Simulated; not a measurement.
# A defect in a wire: armchair BN nanoribbon (N = 5, H edges), Al in place of one B, part 2 of 2

What does the defect do to the conductance?

DFT PBE, plane waves, PAW; relaxation of a wire's period (the session's first sound run).

So far. Step 3 (The perfect wire): At the computed energy nearest the Fermi level there are 0 channels a spin; the gap is 4.44 eV. Step 4 (Relaxation of the scattering region): The largest force component on a free atom ends at 0.047 eV/Å, under the limit of 0.06. Al ends nearest to N at 1.75 Å, N at 1.76 Å and N at 1.76 Å. 16 atoms of the wire itself, hydrogen apart, moved by over 0.45 Å, up to 1.34 Å.

## (5) Transmission

This step: DFT PBE, plane waves, PAW; transmission of a junction in a wire.

The cell is now read as a scatterer between two semi-infinite leads, named by two sites one period apart. The scattering states in its self-consistent potential are matched to the leads' states at each energy. One point across is taken, as for a wire in vacuum.

input.yaml

```yaml
crystal:
  lattice:
    - [14.015, 0.0, 0.0]
    - [0.0, 7.0, 0.0]
    - [0.0, 0.0, 30.733340329]
  atoms:
    - { symbol: B, position: [0.321700862, 0.5, 0.000501232] }
    - { symbol: B, position: [0.5, 0.5, 0.000196638] }
    - { symbol: B, position: [0.678299138, 0.5, 0.000501232] }
    - { symbol: "N", position: [0.324008076, 0.5, 0.046598562] }
    - { symbol: "N", position: [0.5, 0.5, 0.047693579] }
    - { symbol: "N", position: [0.675991924, 0.5, 0.046598562] }
    - { symbol: H, position: [0.261133892, 0.5, 0.062950106] }
    - { symbol: H, position: [0.738866108, 0.5, 0.062950106] }
    - { symbol: B, position: [0.410654166, 0.5, 0.071652696] }
    - { symbol: B, position: [0.589345834, 0.5, 0.071652696] }
    - { symbol: "N", position: [0.410131338, 0.5, 0.119157909] }
    - { symbol: "N", position: [0.589868662, 0.5, 0.119157909] }
    - { symbol: H, position: [0.245255947, 0.5, 0.125440691] }
    - { symbol: H, position: [0.754744053, 0.5, 0.125440691] }
    - { symbol: B, position: [0.321700862, 0.5, 0.143358375] }
    - { symbol: B, position: [0.5, 0.5, 0.143053781] }
    - { symbol: B, position: [0.678299138, 0.5, 0.143358375] }
    - { symbol: "N", position: [0.324008076, 0.5, 0.189455705] }
    - { symbol: "N", position: [0.5, 0.5, 0.190550722] }
    - { symbol: "N", position: [0.675991924, 0.5, 0.189455705] }
    - { symbol: H, position: [0.261133892, 0.5, 0.205807249] }
    - { symbol: H, position: [0.738866108, 0.5, 0.205807249] }
    - { symbol: B, position: [0.410654166, 0.5, 0.214509839] }
    - { symbol: B, position: [0.589345834, 0.5, 0.214509839] }
    - { symbol: "N", position: [0.410131338, 0.5, 0.262015052] }
    - { symbol: "N", position: [0.589868662, 0.5, 0.262015052] }
    - { symbol: H, position: [0.245255947, 0.5, 0.268297834] }
    - { symbol: H, position: [0.754744053, 0.5, 0.268297834] }
    - { symbol: B, position: [0.3212370585, 0.5085753084, 0.2853572222] }
    - { symbol: B, position: [0.5, 0.5185295613, 0.286349261] }
    - { symbol: B, position: [0.6787629415, 0.5085753084, 0.2853572222] }
    - { symbol: "N", position: [0.3218190273, 0.534283785, 0.330699611] }
    - { symbol: "N", position: [0.5, 0.5594679472, 0.3336707759] }
    - { symbol: "N", position: [0.6781809727, 0.534283785, 0.330699611] }
    - { symbol: H, position: [0.2584906793, 0.5444766308, 0.3465966344] }
    - { symbol: H, position: [0.7415093207, 0.5444766308, 0.3465966344] }
    - { symbol: B, position: [0.405429489, 0.5758928626, 0.3556492893] }
    - { symbol: B, position: [0.594570511, 0.5758928626, 0.3556492893] }
    - { symbol: "N", position: [0.3923459362, 0.6310444322, 0.4006777164] }
    - { symbol: "N", position: [0.6076540638, 0.6310444322, 0.4006777164] }
    - { symbol: H, position: [0.2322792819, 0.5880904487, 0.4169763708] }
    - { symbol: H, position: [0.7677207181, 0.5880904487, 0.4169763708] }
    - { symbol: B, position: [0.312345328, 0.6183569604, 0.430114902] }
    - { symbol: Al, position: [0.5, 0.6781486046, 0.4279991846] }
    - { symbol: B, position: [0.687654672, 0.6183569604, 0.430114902] }
    - { symbol: "N", position: [0.324254961, 0.6353303577, 0.476694761] }
    - { symbol: "N", position: [0.5, 0.6870445801, 0.4849609255] }
    - { symbol: "N", position: [0.675745039, 0.6353303577, 0.476694761] }
    - { symbol: H, position: [0.2624283027, 0.6160361003, 0.4935439187] }
    - { symbol: H, position: [0.7375716973, 0.6160361003, 0.4935439187] }
    - { symbol: B, position: [0.4092998828, 0.6442104075, 0.5043595975] }
    - { symbol: B, position: [0.5907001172, 0.6442104075, 0.5043595975] }
    - { symbol: "N", position: [0.4085691155, 0.6009973103, 0.5507291179] }
    - { symbol: "N", position: [0.5914308845, 0.6009973103, 0.5507291179] }
    - { symbol: H, position: [0.2440364746, 0.5818959595, 0.5560185484] }
    - { symbol: H, position: [0.7559635254, 0.5818959595, 0.5560185484] }
    - { symbol: B, position: [0.320385964, 0.5721277748, 0.5740350599] }
    - { symbol: B, position: [0.5, 0.5839955997, 0.5736575428] }
    - { symbol: B, position: [0.679614036, 0.5721277748, 0.5740350599] }
    - { symbol: "N", position: [0.3233787465, 0.5343465098, 0.6192062792] }
    - { symbol: "N", position: [0.5, 0.5450791855, 0.6201982359] }
    - { symbol: "N", position: [0.6766212535, 0.5343465098, 0.6192062792] }
    - { symbol: H, position: [0.2610339166, 0.5185812858, 0.6355859849] }
    - { symbol: H, position: [0.7389660834, 0.5185812858, 0.6355859849] }
    - { symbol: B, position: [0.4106092917, 0.5258809822, 0.6437069608] }
    - { symbol: B, position: [0.5893907083, 0.5258809822, 0.6437069608] }
    - { symbol: "N", position: [0.4101900177, 0.5031323212, 0.6907692304] }
    - { symbol: "N", position: [0.5898099823, 0.5031323212, 0.6907692304] }
    - { symbol: H, position: [0.2451440508, 0.4989473428, 0.6969512368] }
    - { symbol: H, position: [0.7548559492, 0.4989473428, 0.6969512368] }
    - { symbol: B, position: [0.321700862, 0.5, 0.714786946] }
    - { symbol: B, position: [0.5, 0.5, 0.714482353] }
    - { symbol: B, position: [0.678299138, 0.5, 0.714786946] }
    - { symbol: "N", position: [0.324008076, 0.5, 0.760884276] }
    - { symbol: "N", position: [0.5, 0.5, 0.761979293] }
    - { symbol: "N", position: [0.675991924, 0.5, 0.760884276] }
    - { symbol: H, position: [0.261133892, 0.5, 0.77723582] }
    - { symbol: H, position: [0.738866108, 0.5, 0.77723582] }
    - { symbol: B, position: [0.410654166, 0.5, 0.785938411] }
    - { symbol: B, position: [0.589345834, 0.5, 0.785938411] }
    - { symbol: "N", position: [0.410131338, 0.5, 0.833443623] }
    - { symbol: "N", position: [0.589868662, 0.5, 0.833443623] }
    - { symbol: H, position: [0.245255947, 0.5, 0.839726406] }
    - { symbol: H, position: [0.754744053, 0.5, 0.839726406] }
    - { symbol: B, position: [0.321700862, 0.5, 0.857644089] }
    - { symbol: B, position: [0.5, 0.5, 0.857339496] }
    - { symbol: B, position: [0.678299138, 0.5, 0.857644089] }
    - { symbol: "N", position: [0.324008076, 0.5, 0.903741419] }
    - { symbol: "N", position: [0.5, 0.5, 0.904836436] }
    - { symbol: "N", position: [0.675991924, 0.5, 0.903741419] }
    - { symbol: H, position: [0.261133892, 0.5, 0.920092963] }
    - { symbol: H, position: [0.738866108, 0.5, 0.920092963] }
    - { symbol: B, position: [0.410654166, 0.5, 0.928795553] }
    - { symbol: B, position: [0.589345834, 0.5, 0.928795553] }
    - { symbol: "N", position: [0.410131338, 0.5, 0.976300766] }
    - { symbol: "N", position: [0.589868662, 0.5, 0.976300766] }
    - { symbol: H, position: [0.245255947, 0.5, 0.982583549] }
    - { symbol: H, position: [0.754744053, 0.5, 0.982583549] }
kpoints:
  mp_grid: { grid: [1, 1, 3] }
scf:
  occupations: { method: fermi_dirac, width: 0.05 }
hamiltonian:
  xc: pbe
output:
  transmission:
    e_range: [-1.26, 1.26]
    de: 0.035
    kmesh: [1, 1]
    reduced_basis: true
    leads: [[84, 0]]
  dos: { projected: true, e_range: [-4, 3] }
  write_potential: true
  write_density: true
  volumetric_format: npy
  elf: true
basis:
  ecutwfc: "350 eV"
```

Launch:

```sh
> dft run input.yaml --threads 4 --pin off --max-ram 16384MiB --backend cpu --events-out ev --progress --plain --runs-dir out
```

Elapsed: 10 min, on 4 threads of Arm Neoverse V1, shared host; peak memory 6.3 GiB.

Numbers from this step:

* transmission at the energy nearest the Fermi level, one spin: 0
* step of the lead's Hamiltonian: 18 meV
* slowest decay in the lead at the energy nearest the Fermi level: 0.333 Å⁻¹

The transmission, one spin stays at 0 for energy from -1.26 to 1.26 eV.

The open channels of the lead, one spin stays at 0 for energy from -1.26 to 1.26 eV.

Projected DOS an atom over height of the atomic layer and energy from the Fermi level.  broadened by a Gaussian of 0.15 eV, since few k-points sample the long cell.

Ten even steps from '_' (0.00 states/eV) to '@' (1.51 states/eV), each cell a mean:
```
________________________________________________________
________________________________________________________
________________________________________________________
________________________________________________________
________________________________________________________
________________________________________________________
________________________________________________________
________________________________________________________
________________________________________________________
________________________________________________________
________________________________________________________
________________________________________________________
________________________________________________________
________________________________________________________
__..__..__..__..__..__::__..__..__..__..__..__..__..__..
__..__..__..__..__::__==__--__..__..__..__..__..__..__..
__..__..__..__..__::__==__++__..__::__..__::__..__::__..
..++__....++__..__--__--..**__....++__....++__....++__..
::%%__..::%%__..::@@__**::==__..::%%__..::%%__..::%%__..
..==__....==__....++__**::==__::..==__....==__::..==__::
..::__::....__..__..__==..==__--..::__::..::__::....__::
....__::....__..______::__..__::....__......__::..::__..
```
Columns: height of the atomic layer (Å) from 0.0123 to 30.1 (not evenly spaced); rows upwards: energy from the Fermi level (eV) from -3.98 to 1.47.

Valence density in the ca plane at fractional y = 0.519, with atoms of B and N and H within 0.2 Å of it. It is the smooth field of the valence electrons, not physical close to the nuclei.

Values in e/Å³, 13 rows by 16 columns, each cell a mean:
```
0.0 0.0 0.0 0.0 0.0 0.0 0.0 0.0 0.0 0.0 0.0 0.0 0.0 0.0 0.0 0.0
0.0 0.0 0.0 0.0 0.0 0.0 0.0 0.0 0.0 0.0 0.0 0.0 0.0 0.0 0.0 0.0
0.0 0.0 0.1 0.1 0.1 0.1 0.2 0.1 0.0 0.1 0.1 0.2 0.0 0.1 0.0 0.3
0.3 0.1 0.5 0.6 1.7 0.6 0.6 0.7 1.2 1.1 0.3 0.9 0.8 1.6 0.2 0.9
0.4 0.2 0.7 0.7 2.2 0.7 1.1 0.9 1.9 1.3 0.7 1.1 1.3 2.0 0.5 1.3
0.2 0.3 1.0 0.3 0.9 0.8 2.4 1.0 0.6 0.9 1.7 1.8 0.4 1.0 1.0 2.5
0.2 0.1 0.4 0.8 2.6 0.7 0.6 0.8 2.3 1.5 0.4 0.8 1.5 2.4 0.3 0.8
0.2 0.4 1.1 0.3 0.7 0.8 2.6 1.0 0.5 0.8 1.9 2.0 0.3 0.8 1.1 2.7
0.4 0.1 0.5 0.8 2.6 0.7 0.7 0.8 2.2 1.4 0.4 0.9 1.5 2.2 0.4 0.9
0.2 0.1 0.5 0.4 1.1 0.5 0.6 0.7 0.8 0.9 0.3 0.9 0.5 1.2 0.2 0.9
0.0 0.0 0.1 0.0 0.0 0.0 0.1 0.1 0.0 0.0 0.1 0.1 0.0 0.0 0.0 0.1
0.0 0.0 0.0 0.0 0.0 0.0 0.0 0.0 0.0 0.0 0.0 0.0 0.0 0.0 0.0 0.0
0.0 0.0 0.0 0.0 0.0 0.0 0.0 0.0 0.0 0.0 0.0 0.0 0.0 0.0 0.0 0.0
```
Columns run along c (16.0 Å, from fractional 0.48 to 1.00 of the cell), rows up along a (14.0 Å). Atoms in or near the plane, at fractional coordinates: N at (0.62, 0.32), N at (0.62, 0.50), N at (0.62, 0.68), H at (0.64, 0.26), H at (0.64, 0.74), B at (0.64, 0.41), B at (0.64, 0.59), N at (0.69, 0.41), N at (0.69, 0.59), H at (0.70, 0.25), H at (0.70, 0.75), B at (0.71, 0.32), B at (0.71, 0.50), B at (0.71, 0.68) and more.

Electrostatic potential energy in the ca plane at fractional y = 0.519, with atoms of B and N and H within 0.2 Å of it. With pseudopotentials it is smooth inside the atoms' cores, unlike the true potential.

Values in eV, 13 rows by 16 columns, each cell a mean:
```
  2   2   2   2   2   2   2   2   2   2   2   2   2   2   2   2
  2   2   2   2   2   2   2   2   2   2   2   2   2   2   2   2
  2   0  -1  -2  -1   1  -1   1  -4   2  -1   1   1   1   2   1
-16 -26 -11  -8 -25 -15 -25  -1 -25 -15 -30  -2  -1  -6   0   0
-25 -35 -16 -14 -34 -25 -28  -8 -32 -23 -33  -8  -2  -5  -1  -1
 -7 -16 -36 -34 -19  -6 -37 -25 -34  -5 -17 -17  -2  -1   0  -3
-33 -44  -9  -7 -44 -32 -27  -3 -33 -29 -37  -2  -2  -5   0   0
 -5 -14 -40 -38 -17  -4 -40 -29 -36  -3 -16 -19  -2   0   0  -4
-31 -42 -10  -9 -40 -31 -26  -4 -33 -29 -38  -4  -2  -7  -2  -1
 -9 -17 -11  -9 -17  -8 -21  -1 -22  -8 -22  -2  -1  -4   0   0
  2   1   1   0   1   2   0   1   0   2   0   1   1   2   2   1
  2   2   2   2   2   2   2   2   2   2   2   2   2   2   2   2
  2   2   2   2   2   2   2   2   2   2   2   2   2   2   2   2
```
Columns run along c (16.0 Å, from fractional 0.00 to 0.52 of the cell; values clipped at the 3rd and 97th percentile), rows up along a (14.0 Å). Atoms in or near the plane, at fractional coordinates: B at (0.00, 0.32), B at (0.00, 0.50), B at (0.00, 0.68), N at (0.05, 0.32), N at (0.05, 0.50), N at (0.05, 0.68), H at (0.06, 0.26), H at (0.06, 0.74), B at (0.07, 0.41), B at (0.07, 0.59), N at (0.12, 0.41), N at (0.12, 0.59), H at (0.13, 0.25), H at (0.13, 0.75) and more.

ELF in the ca plane at fractional y = 0.519, with atoms of B and N and H within 0.2 Å of it. It is the smooth field of the valence electrons, not physical close to the nuclei.

Values in units of 1e-1, 13 rows by 16 columns, each cell a mean:
```
0.0 0.0 0.0 0.0 0.0 0.0 0.0 0.0 0.0 0.0 0.0 0.0 0.0 0.0 0.0 0.0
0.0 0.7 5.3 1.3 0.0 0.1 4.2 3.2 0.0 0.0 2.3 5.1 0.3 0.0 0.6 5.5
1.7 2.4 9.9 4.0 3.0 2.5 8.5 7.5 1.4 3.9 5.6 9.7 1.6 4.4 2.7 9.9
6.3 2.2 8.3 5.1 7.2 5.4 7.1 6.3 5.9 7.7 4.5 7.9 5.0 8.3 3.5 8.6
6.4 2.6 6.0 4.8 6.2 4.6 5.5 4.6 5.9 5.9 4.3 5.4 5.5 6.6 3.6 6.1
3.2 4.9 7.7 3.1 5.2 4.4 6.1 5.3 3.9 4.3 6.5 6.5 2.8 5.2 5.6 6.3
4.7 1.4 4.6 5.4 6.4 4.3 4.2 3.9 6.5 6.1 2.7 4.2 6.7 6.3 2.5 5.1
3.3 5.4 7.8 2.8 4.8 4.3 6.1 5.3 3.4 3.9 6.8 6.4 2.3 4.9 6.0 6.1
6.6 1.9 5.3 5.2 6.0 4.4 4.9 4.2 6.2 6.0 3.4 4.7 6.3 6.4 2.9 5.7
5.9 2.6 9.3 5.0 7.3 5.6 8.0 7.1 5.4 8.1 5.2 9.0 4.2 8.9 3.9 9.6
0.9 2.2 9.7 3.7 1.9 1.6 8.3 7.1 0.8 2.5 5.3 9.5 1.2 2.9 2.3 9.8
0.0 0.3 3.6 0.8 0.0 0.1 2.8 2.1 0.0 0.0 1.4 3.5 0.2 0.0 0.3 3.9
0.0 0.0 0.0 0.0 0.0 0.0 0.0 0.0 0.0 0.0 0.0 0.0 0.0 0.0 0.0 0.0
```
Columns run along c (16.0 Å, from fractional 0.48 to 1.00 of the cell), rows up along a (14.0 Å). Atoms in or near the plane, at fractional coordinates: N at (0.62, 0.32), N at (0.62, 0.50), N at (0.62, 0.68), H at (0.64, 0.26), H at (0.64, 0.74), B at (0.64, 0.41), B at (0.64, 0.59), N at (0.69, 0.41), N at (0.69, 0.59), H at (0.70, 0.25), H at (0.70, 0.75), B at (0.71, 0.32), B at (0.71, 0.50), B at (0.71, 0.68) and more.

The transmission at the computed energy nearest the Fermi level is 0, with 0 channels a spin open in the lead. The lead's Hamiltonian steps by 18.0 meV, which the program lets pass, though it counts in the error estimate.

## (6) Results

**Reading.** The undoped leads have a gap, so the conductance at their level is exponentially small; the transmission in the bands is what a gate or doping would reach. Transport is coherent and elastic here: the atoms are frozen, so scattering by vibrations plays no part. With Al in place of one B several atoms of the wire itself moved far in the relaxation, so the changed stretch between the held leads may scatter as well as the defect. The free region is short: held atoms still bear up to 0.5 eV/Å after a relaxation. A cutoff under the files' recommended one was taken to save time; its effect on T(E) was not tested here.

[Logs are printed without paths, hosts, clocks, repeated set-up lines and the standing remarks that a program may print on its own settings, such as how far it seeks lower states.]

[Hosts, paths, dates, database ids (printed as entryN), source tags and the programs' standing remarks are cut or masked in the printed files.]
